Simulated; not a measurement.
# 2H-WTe2 bilayer (2H stacking) in a perpendicular field

Aim: how the 2H-WTe2 bilayer (2H stacking) screens a field along its normal, and what the field does to its bands. A positive field points along +c.

Main program and level: unnamed code; plane-wave DFT, PBEsol-D3(BJ), built-in PAW, in the first sound run; inputs show where later runs differ.

### 1. The starting structure

The cell holds 6 atoms: 4 Te and 2 W. Its edges and angles: a = 3.550 Å, b = 3.550 Å, c = 53.567 Å, α = 90.0°, β = 90.0°, γ = 120.0°. Regions: layer 1: 2H-WTe2, 3 atoms (2 Te and 1 W); layer 2: 2H-WTe2, 3 atoms (2 Te and 1 W). Vacuum lies along c.

### 2. Relaxing the slab

The starting cell is a guess, so the in-plane lattice and the atoms are relaxed first, with the slab cut off from its images along the normal.

Input file input.yaml:

```yaml
crystal:
  lattice:
    - [3.55, 0.0, 0.0]
    - [-1.775, 3.0743901834, 0.0]
    - [0.0, 0.0, 53.5672636854]
  atoms:
    - { symbol: Te, position: [0.3333333333, 0.6666666667, 0.3948306959] }
    - { symbol: W, position: [0.0, 0.0, 0.4320141506] }
    - { symbol: Te, position: [0.3333333333, 0.6666666667, 0.4691976053] }
    - { symbol: Te, position: [0.0, 0.0, 0.5308023947] }
    - { symbol: W, position: [0.3333333333, 0.6666666667, 0.5679858494] }
    - { symbol: Te, position: [0.0, 0.0, 0.6051693041] }
  periodic: [true, true, false]
kpoints:
  mp_grid: { grid: [12, 12, 1] }
hamiltonian:
  xc: pbesol
  dispersion: d3bj
scf:
  occupations: { method: fermi_dirac, width: 0.05 }
  convergence: { dr2_threshold: 1.0e-09 }
relax:
  f_tol: 0.004
  max_steps: 90
  cell: {}
output:
  write_potential: true
  write_density: true
  volumetric_format: npy
```

On the command line:

```bash
$ dft run input.yaml --threads 4 --pin off --max-ram 12288MiB --backend cpu --events-out ev --progress --plain --runs-dir out
```

Numbers of over 12 decimals in the logs are rounded to 6 here.

Output:

```text
Warning: relax.cell: scf.convergence.dr2_threshold = 1e-9 eV is looser than the 1.32656342382e-10 eV advised for a relaxation that steers and ends on the stress (1e-10 eV for each atom of the cell: 6, times the square of relax.cell.stress_2d_tol = 0.05 N/m over 21.3 Å (the atoms' height at the walk's start and 5 Å past either face), 2.351e-2 GPa, over a crystal's default 0.05). What an SCF threshold leaves in a stress goes as its square root, and in the free energy as the threshold itself, and one threshold admits the most on a small cell: [figures from the program's tests cut] Set scf.convergence.dr2_threshold to 1.32656342382e-10 eV or tighter. [rest of the remark cut]
Engine: dft, x86_64-unknown-linux-gnu
Pseudopotentials: kind: paw
Pseudopotential: Te, paw, valence charge 16, recommended cutoff 420 eV (normal), Te.paw
Pseudopotential: W, paw, valence charge 14, recommended cutoff 420 eV (normal), W.paw
Functional definition: PBEsol
  exchange = pbesol_x
  correlation = pbesol_c
Crystal: 6 atoms, lattice volume = 584.638 Å³
Basis set: ecut = 420 eV, 11297 PW (Γ), exchange–correlation on 48×48×720 points (8 copies of the dense FFT grid, shifted against one another)
Bands: 56, of which v1, the nominal top of the filled ones, is band 46 counted from 1 (45 counted from 0)
Symmetry: 12 space group operations
Space group: P-3m1 (ITA 164), of the structure as read, at distance tolerance 8.4e-5 Å
k-points: 19 of 144
Non-local potential: Te, projectors of the file, l = 0: 2, l = 1: 2, l = 2: 2, l = 3: 2
Non-local potential: W, projectors of the file, l = 0: 3, l = 1: 2, l = 2: 2, l = 3: 1
PAW form: soft (Blöchl's): semilocal exchange-correlation on the pseudo side does not see the compensation charge
PAW frozen core: Te, regenerated for the run's functional, and the local potential with it (the file was generated under x = pbe(κ = 0.804, μ = 0.219515), c = pbe(β = 0.066725))
PAW frozen core: W, regenerated for the run's functional, and the local potential with it (the file was generated under x = pbe(κ = 0.804, μ = 0.219515), c = pbe(β = 0.066725))
PAW one-centre angular grid: Te, 590 points (default); XC on 64 Gauss nodes
PAW one-centre angular grid: W, 590 points (default); XC on 64 Gauss nodes
Initial density: superposition of atomic densities (neutral atoms: chi_scale 0, normalization atom), corrected by the library's trained network
Initial wavefunctions: pseudopotential atomic-orbital guess
Functional: x = pbesol(κ = 0.804, μ = 0.123457), c = pbesol(β = 0.046)
SCF iter   1: F=—  HF=-48121.069304 eV  |F-HF|=—  |Δ(HF+E_count)|=         —  Δρ=2.58e-3  dr2=1.09e-1  ethr=1.77e-3  ⟨swp⟩=16.8  Hψ=6756  notcnv=0
preconditioner: auto → Resta (q_TF=auto, 2.005 Å⁻¹)  ε∞=2.7  [insulator: Δε(μ)=0.712 eV  Ē_g=7.013 eV  σ=0.050 eV  W_gap=1.00  n_scr=34 (ndim 8)  ℏωp=9.2 eV  f_vac=0.715  D(μ)=0.00/eV (n_scr^D=0)  ε∞_Penn≈2.7  vacuum switching on, ρ_ref=3.6e-3 e/Å³]
SCF iter   2: F=—  HF=-48121.080446 eV  |F-HF|=—  |Δ(HF+E_count)|=   1.11e-2  Δρ=2.00e-3  dr2=2.79e-1  ethr=1.18e-4  ⟨swp⟩=4.3  Hψ=2337  notcnv=0  defer=35
SCF iter   3: F=—  HF=-48121.064315 eV  |F-HF|=—  |Δ(HF+E_count)|=   1.61e-2  Δρ=1.12e-3  dr2=3.09e-2  ethr=1.18e-4  ⟨swp⟩=3.7  Hψ=1685  notcnv=0  defer=35
SCF iter   4: F=—  HF=-48121.064583 eV  |F-HF|=—  |Δ(HF+E_count)|=   2.68e-4  Δρ=6.13e-4  dr2=8.61e-3  ethr=3.36e-5  ⟨swp⟩=2.7  Hψ=1393  notcnv=0  defer=35
SCF iter   5: F=—  HF=-48121.063922 eV  |F-HF|=—  |Δ(HF+E_count)|=   6.61e-4  Δρ=1.88e-4  dr2=3.60e-4  ethr=9.36e-6  ⟨swp⟩=3.0  Hψ=1485  notcnv=0  defer=35
SCF iter   6: F=—  HF=-48121.064005 eV  |F-HF|=—  |Δ(HF+E_count)|=   8.30e-5  Δρ=5.44e-5  dr2=3.44e-5  ethr=3.92e-7  ⟨swp⟩=3.2  Hψ=1759  notcnv=0  defer=35
SCF iter   7: F=—  HF=-48121.064032 eV  |F-HF|=—  |Δ(HF+E_count)|=   2.66e-5  Δρ=2.14e-5  dr2=5.00e-6  ethr=3.74e-8  ⟨swp⟩=3.1  Hψ=1714  notcnv=0  defer=35
SCF iter   8: F=—  HF=-48121.064094 eV  |F-HF|=—  |Δ(HF+E_count)|=   6.23e-5  Δρ=5.41e-6  dr2=2.30e-7  ethr=5.43e-9  ⟨swp⟩=3.1  Hψ=1585  notcnv=0  defer=35
SCF iter   9: F=—  HF=-48121.064094 eV  |F-HF|=—  |Δ(HF+E_count)|=   2.84e-7  Δρ=1.21e-6  dr2=8.89e-9  ethr=2.50e-10  ⟨swp⟩=3.4  Hψ=1917  notcnv=0  defer=35
SCF iter  10: F=-48121.064094 eV  HF=-48121.064094 eV  |F-HF|=3.43e-9  |Δ(HF+E_count)|=   1.92e-8  Δρ=2.54e-7  dr2=5.11e-10  ethr=1.09e-12  ⟨swp⟩=11.3  Hψ=9235  notcnv=0
SCF 1 converged in 10 iterations: F = -48121.064094 eV  dr2 = 5.11e-10
  greatest PAW one-centre occupation: 1.000 electrons in one spin orbital (limit 2), on the W atom at site 4 (counted from 0), in its partial waves of l = 0
relax step   1: F+E_penalty+E_count = -48121.06409424 eV  Δ(F+E_penalty+E_count) = +0.000e0 eV  max|allowed force component| = 2.422e0 eV/Å  Δτ_max = 0.0000 Å  P = -16.224 N/m  Ω = 584.638 Å³  fix = [c, alpha, beta]  reactions: c -0.000 N/m  (10 SCF iters, accepted)
Crystal: 6 atoms, lattice volume = 570.371 Å³
Basis set: ecut = 420 eV, 11093 PW (Γ), exchange–correlation on 48×48×720 points (8 copies of the dense FFT grid, shifted against one another)
Initial density: handed on by an earlier stage of this run
Initial wavefunctions: those handed on with the density
iter 1 solved again at ethr=8.42e-4 eV; its pass at ethr=3.10e-3 eV (dr2=7.75e-1 eV) is discarded
SCF iter   1: F=—  HF=-48122.312272 eV  |F-HF|=—  |Δ(HF+E_count)|=         —  Δρ=7.72e-3  dr2=7.83e-1  ethr=8.42e-4  ⟨swp⟩=2.2  Hψ=7482  notcnv=0
preconditioner: auto → Resta (q_TF=auto, 2.013 Å⁻¹)  ε∞=2.5  [insulator: Δε(μ)=1.028 eV  Ē_g=7.607 eV  σ=0.050 eV  W_gap=1.00  n_scr=34 (ndim 8)  ℏωp=9.3 eV  f_vac=0.722  D(μ)=0.00/eV (n_scr^D=0)  ε∞_Penn≈2.5  vacuum switching on, ρ_ref=4.2e-3 e/Å³]
SCF iter   2: F=—  HF=-48122.298977 eV  |F-HF|=—  |Δ(HF+E_count)|=   1.33e-2  Δρ=6.02e-3  dr2=8.13e-1  ethr=8.42e-4  ⟨swp⟩=4.3  Hψ=1964  notcnv=0
SCF iter   3: F=—  HF=-48122.197634 eV  |F-HF|=—  |Δ(HF+E_count)|=   1.01e-1  Δρ=2.26e-3  dr2=2.35e-2  ethr=8.42e-4  ⟨swp⟩=3.7  Hψ=1879  notcnv=0  defer=43
SCF iter   4: F=—  HF=-48122.190613 eV  |F-HF|=—  |Δ(HF+E_count)|=   7.02e-3  Δρ=3.56e-4  dr2=7.04e-4  ethr=2.55e-5  ⟨swp⟩=3.4  Hψ=1887  notcnv=0  defer=46
SCF iter   5: F=—  HF=-48122.190707 eV  |F-HF|=—  |Δ(HF+E_count)|=   9.42e-5  Δρ=1.43e-4  dr2=1.79e-3  ethr=7.65e-7  ⟨swp⟩=3.8  Hψ=2241  notcnv=0  defer=46
SCF iter   6: F=—  HF=-48122.190580 eV  |F-HF|=—  |Δ(HF+E_count)|=   1.27e-4  Δρ=6.26e-5  dr2=7.81e-5  ethr=7.65e-7  ⟨swp⟩=2.8  Hψ=1366  notcnv=0  defer=46
SCF iter   7: F=—  HF=-48122.190619 eV  |F-HF|=—  |Δ(HF+E_count)|=   3.89e-5  Δρ=1.48e-5  dr2=2.55e-6  ethr=8.49e-8  ⟨swp⟩=3.1  Hψ=1620  notcnv=0  defer=46
[...]
SCF iter   5: F=—  HF=-48122.332661 eV  |F-HF|=—  |Δ(HF+E_count)|=   3.01e-3  Δρ=4.53e-4  dr2=5.08e-4  ethr=2.77e-5  ⟨swp⟩=2.9  Hψ=1573  notcnv=0  defer=45
SCF iter   6: F=—  HF=-48122.332547 eV  |F-HF|=—  |Δ(HF+E_count)|=   1.14e-4  Δρ=1.07e-4  dr2=8.41e-5  ethr=5.52e-7  ⟨swp⟩=3.7  Hψ=2305  notcnv=0  defer=45
SCF iter   7: F=—  HF=-48122.332551 eV  |F-HF|=—  |Δ(HF+E_count)|=   3.93e-6  Δρ=2.29e-5  dr2=3.31e-6  ethr=9.14e-8  ⟨swp⟩=3.1  Hψ=1966  notcnv=0  defer=45
SCF iter   8: F=—  HF=-48122.332611 eV  |F-HF|=—  |Δ(HF+E_count)|=   6.00e-5  Δρ=5.74e-6  dr2=2.88e-7  ethr=3.59e-9  ⟨swp⟩=3.5  Hψ=2294  notcnv=0  defer=44
SCF iter   9: F=—  HF=-48122.332611 eV  |F-HF|=—  |Δ(HF+E_count)|=   8.98e-8  Δρ=1.37e-6  dr2=1.44e-8  ethr=3.13e-10  ⟨swp⟩=3.2  Hψ=1808  notcnv=0  defer=44
SCF iter  10: F=—  HF=-48122.332611 eV  |F-HF|=—  |Δ(HF+E_count)|=   1.85e-8  Δρ=5.22e-7  dr2=1.89e-9  ethr=1.57e-11  ⟨swp⟩=3.3  Hψ=2346  notcnv=0  defer=44
SCF iter  11: F=-48122.332611 eV  HF=-48122.332611 eV  |F-HF|=8.73e-10  |Δ(HF+E_count)|=  7.64e-10  Δρ=1.21e-7  dr2=1.03e-10  ethr=1.09e-12  ⟨swp⟩=12.9  Hψ=8123  notcnv=0
SCF 3 converged in 11 iterations: F = -48122.332611 eV  dr2 = 1.03e-10
relax step   3: F+E_penalty+E_count = -48122.33261107 eV  Δ(F+E_penalty+E_count) = -1.419e-1 eV  max|allowed force component| = 7.096e-2 eV/Å  Δτ_max = 0.1937 Å  P = +1.119 N/m  Ω = 543.297 Å³  energy of the carried Pulay correction = +2.247e-3 eV  fix = [c, alpha, beta]  reactions: c +0.000 N/m  (11 SCF iters, accepted)
[...]
relax step   4: F+E_penalty+E_count = -48122.35466815 eV  Δ(F+E_penalty+E_count) = -2.206e-2 eV  max|allowed force component| = 4.186e-2 eV/Å  Δτ_max = 0.1125 Å  P = -1.147 N/m  Ω = 554.839 Å³  energy of the carried Pulay correction = +1.603e-3 eV  fix = [c, alpha, beta]  reactions: c -0.000 N/m  (10 SCF iters, accepted)
[...]
relax step   5: F+E_penalty+E_count = -48122.36024898 eV  Δ(F+E_penalty+E_count) = -5.581e-3 eV  max|allowed force component| = 1.514e-2 eV/Å  Δτ_max = 0.0440 Å  P = -0.200 N/m  Ω = 550.994 Å³  energy of the carried Pulay correction = +1.816e-3 eV  fix = [c, alpha, beta]  reactions: c -0.000 N/m  (10 SCF iters, accepted)
[...]
relax step   6: F+E_penalty+E_count = -48122.36061636 eV  Δ(F+E_penalty+E_count) = -3.674e-4 eV  max|allowed force component| = 2.485e-3 eV/Å  Δτ_max = 0.0103 Å  P = -0.014 N/m  Ω = 550.051 Å³  energy of the carried Pulay correction = +1.868e-3 eV  fix = [c, alpha, beta]  reactions: c -0.000 N/m  (9 SCF iters, accepted)
Initial wavefunctions: pseudopotential atomic-orbital guess (no wavefunctions were taken with the density)
iter 1 solved again at ethr=2.72e-7 eV; its pass at ethr=3.10e-3 eV (dr2=2.50e-4 eV) is discarded
SCF iter   1: F=—  HF=-48122.358737 eV  |F-HF|=—  |Δ(HF+E_count)|=         —  Δρ=4.47e-5  dr2=1.54e-6  ethr=2.72e-7  ⟨swp⟩=6.3  Hψ=11973  notcnv=0
preconditioner: auto → Resta (q_TF=auto, 2.025 Å⁻¹)  ε∞=2.5  [insulator: Δε(μ)=0.918 eV  Ē_g=7.868 eV  σ=0.050 eV  W_gap=1.00  n_scr=34 (ndim 8)  ℏωp=9.5 eV  f_vac=0.731  D(μ)=0.00/eV (n_scr^D=0)  ε∞_Penn≈2.5  vacuum switching on, ρ_ref=4.5e-3 e/Å³]
SCF iter   2: F=—  HF=-48122.358622 eV  |F-HF|=—  |Δ(HF+E_count)|=   1.15e-4  Δρ=2.23e-5  dr2=4.25e-7  ethr=1.68e-9  ⟨swp⟩=4.1  Hψ=2549  notcnv=0
SCF iter   3: F=—  HF=-48122.358622 eV  |F-HF|=—  |Δ(HF+E_count)|=   2.69e-7  Δρ=5.92e-6  dr2=5.38e-7  ethr=4.62e-10  ⟨swp⟩=3.1  Hψ=2287  notcnv=0
SCF iter   4: F=—  HF=-48122.358622 eV  |F-HF|=—  |Δ(HF+E_count)|=   5.45e-8  Δρ=2.77e-6  dr2=4.90e-8  ethr=4.62e-10  ⟨swp⟩=3.0  Hψ=1622  notcnv=0
SCF iter   5: F=—  HF=-48122.358622 eV  |F-HF|=—  |Δ(HF+E_count)|=   1.22e-9  Δρ=8.50e-7  dr2=2.50e-8  ethr=5.33e-11  ⟨swp⟩=3.4  Hψ=1789  notcnv=0
SCF iter   6: F=-48122.358622 eV  HF=-48122.358622 eV  |F-HF|=4.15e-10  |Δ(HF+E_count)|=   2.40e-9  Δρ=3.50e-7  dr2=3.98e-10  ethr=1.09e-12  ⟨swp⟩=16.5  Hψ=10041  notcnv=0
SCF 7 converged in 6 iterations: F = -48122.358622 eV  dr2 = 3.98e-10
relax step   7: F+E_penalty+E_count = -48122.35862226 eV  Δ(F+E_penalty+E_count) = +1.994e-3 eV  max|allowed force component| = 2.475e-3 eV/Å  Δτ_max = 0.0000 Å  P = -0.014 N/m  Ω = 550.051 Å³  fix = [c, alpha, beta]  reactions: c -0.000 N/m  stress off target by 1.40e-2 N/m on what of the cell is left free  SCF on the basis re-selected at this cell (its energy is not comparable with the rows above)  (6 SCF iters)
basis re-selected at this cell: Δ(F+E_penalty+E_count) = +1.994e-3 eV, ΔP = -0.000 N/m vs the last step (what re-selecting the basis moved, of the pressure what is left beyond the Pulay correction that the steps carried, after the strain that the cell walked since its last selection, with what the two solves' SCF thresholds leave and, on support functions, any second-order correction that the steps lacked; it is no m [...]
SCF converged after 6 iterations
Free energy (F): -48122.358622 eV
Harris-Foulkes:  -48122.358622 eV  (|F-HF|=4.15e-10)
Internal energy: -48122.358611 eV  (E = F + TS)
E sigma→0 (E₀):  -48122.358617 eV
Entropy (-TS):   -0.000011 eV (-0.002 meV/atom)
Fermi energy:    -4.126484 eV
--- Per-component energies (eV) ---
  E_band       = -2815.492159
  E_kinetic    = 1634.490050
  E_local      = -686283.213027  (includes V_loc(G=0)·N_el)
  E_nonlocal   = -1221.366541
  E_hartree    = 342866.784149
  E_xc         = -1027.872429
  E_vxc        = -899.291026  (∫ρ·V_xc dr)
  E_paw        = -35213.977192  (= ΣΔE_a)
  E_vpaw       = -1779.672557  (= ΣTr[D̂ρ^β])
  E_aug_tail   = -0.000880  (compensation charges beyond the density's cutoff)
  E_ewald      = 331123.646485
  E_disp       = -2.792070  (pairwise vdW)
  E_core_change = 1.942845  (= ΣΔE_core)
  E_smearing   = -0.000011  (= −TS)
  E_closure    = -0.000000  (closes the sum)
  Σ components = -48122.358622   (vs F -48122.358622, Δ=0.00e0)
--- Forces (eV/Å), atoms counted from 1 ---
  atom   1  Te    -0.00000000     0.00000000    -0.00006886
  atom   2  W      0.00000000    -0.00000000    -0.00247526
  atom   3  Te    -0.00000000     0.00000000    -0.00040057
  atom   4  Te     0.00000000    -0.00000000     0.00040057
  atom   5  W     -0.00000000     0.00000000     0.00247526
  atom   6  Te     0.00000000    -0.00000000     0.00006886
  max |Σ_I F_I| component: 1.85e-17 eV/Å
--- 2D stress c σ (N/m, compression-positive) ---
       -0.014039       0.000000      -0.000000
        0.000000      -0.014039       0.000000
       -0.000000       0.000000      -0.000000
  P = ½ c Tr σ = -0.0140 N/m
--- Band table (eV; the first three rows and the last of 19) ---
  k-point 0: bands = [... 42 lower, -5.4827, -5.4432, -5.4432, -4.5414, -1.4290, -1.4290, -1.2608, -1.2608, ... 6 higher]
  k-point 1: bands = [... 42 lower, -5.5994, -5.5117, -5.4740, -4.6078, -1.7933, -1.6869, -1.6358, -1.5444, ... 6 higher]
  k-point 2: bands = [... 42 lower, -5.8936, -5.6697, -5.5853, -5.0369, -2.6109, -2.4386, -2.1581, -2.0171, ... 6 higher]
  k-point 18: bands = [... 42 lower, -6.7024, -6.7024, -4.9016, -4.6243, -3.3349, -3.3349, -3.2102, -2.3935, ... 6 higher]
  the weakly bound empty levels are not read free of the cell's end (no_gap_told)
--- Relaxed structure (6 steps of the walk, 6 accepted, 1 SCFs on fresh bases) ---
  F+E_penalty+E_count = -48122.35862226 eV   max|allowed force component| = 2.475e-3 eV/Å   (the final SCF, on the basis selected at the relaxed cell)
  cell:  # Å, volume = 550.0506 Å³
    - [3.443391, 0, 0]
    - [-1.721695, 2.982064, 0]
    - [0, 0, 53.5672636854]
  atoms:
    - { symbol: Te, position: [0.333333, 0.666667, 0.403528] }
    - { symbol: W, position: [1.104313982632522e-17, -4.730265938965302e-17, 0.437570] }
    - { symbol: Te, position: [0.333333, 0.666667, 0.471668] }
    - { symbol: Te, position: [8.455518277099404e-18, -5.2477902488104637e-17, 0.528332] }
    - { symbol: W, position: [0.333333, 0.666667, 0.562430] }
    - { symbol: Te, position: [6.4478206712940155e-18, -5.649329769971544e-17, 0.596472] }
```

Wall time 51 s (4 threads of Intel Xeon Platinum 8488C (Sapphire Rapids), shared host); peak memory 1.4 GiB.

Relaxation path:

```tsv
step	energy less that of the first step (eV)	largest force component (eV/Å)	volume (Å³)
1	0.0000	2.4222	584.64
2	-1.1266	0.1941	570.37
3	-1.2685	0.0710	543.30
4	-1.2906	0.0419	554.84
5	-1.2962	0.0151	550.99
6	-1.2965	0.0025	550.05
7*	-1.2945	0.0025	550.05
```

Relaxation steps marked * repeat the geometry before them on a plane-wave basis chosen anew for their cell, so energy and pressure can jump there.

The run keeps the 12 symmetry operations that it works with, so distortions that break them were not tested.

```tsv
cell as run	before	after	change
a (Å)	3.550	3.443	-3.0 %
b (Å)	3.550	3.443	-3.0 %
```

The atoms that moved most (Å, along periodic axes as changes of fractional coordinates times the final cell, across vacuum about the mean position):

```tsv
atom	dx	dy	dz	length
Te1	0.000	0.000	0.466	0.466
Te6	0.000	0.000	-0.466	0.466
W5	0.000	0.000	-0.298	0.298
W2	0.000	0.000	0.298	0.298
Te3	0.000	0.000	0.132	0.132
Te4	0.000	0.000	-0.132	0.132
```

Final coordinates:

```cif
data_structure
_symmetry_space_group_name_H-M 'P 1'
_symmetry_Int_Tables_number 1
_cell_length_a 3.4434
_cell_length_b 3.4434
_cell_length_c 53.5673
_cell_angle_alpha 90.000
_cell_angle_beta 90.000
_cell_angle_gamma 120.000
_cell_volume 550.05
loop_
_atom_site_label
_atom_site_type_symbol
_atom_site_fract_x
_atom_site_fract_y
_atom_site_fract_z
_atom_site_occupancy
Te1 Te 0.33333 0.66667 0.40353 1
W2 W 0.00000 0.00000 0.43757 1
Te3 Te 0.33333 0.66667 0.47167 1
Te4 Te 0.00000 0.00000 0.52833 1
W5 W 0.33333 0.66667 0.56243 1
Te6 Te 0.00000 0.00000 0.59647 1
```

The lattice constant a goes from 3.550 to 3.443 Å.

(Part 1 of 4 ends here.)

[Logs are printed without paths, hosts, clocks, repeated set-up lines and the standing remarks that a program may print on its own settings, such as how far it seeks lower states.]

[Hosts, paths, dates, database ids (printed as entryN), source tags and the programs' standing remarks are cut or masked in the printed files.]

[Maps of the electrostatic potential energy from the program leave out the sawtooth potential of an applied field or a dipole correction, so their vacuum need not be flat; planar profiles and work functions include it.]
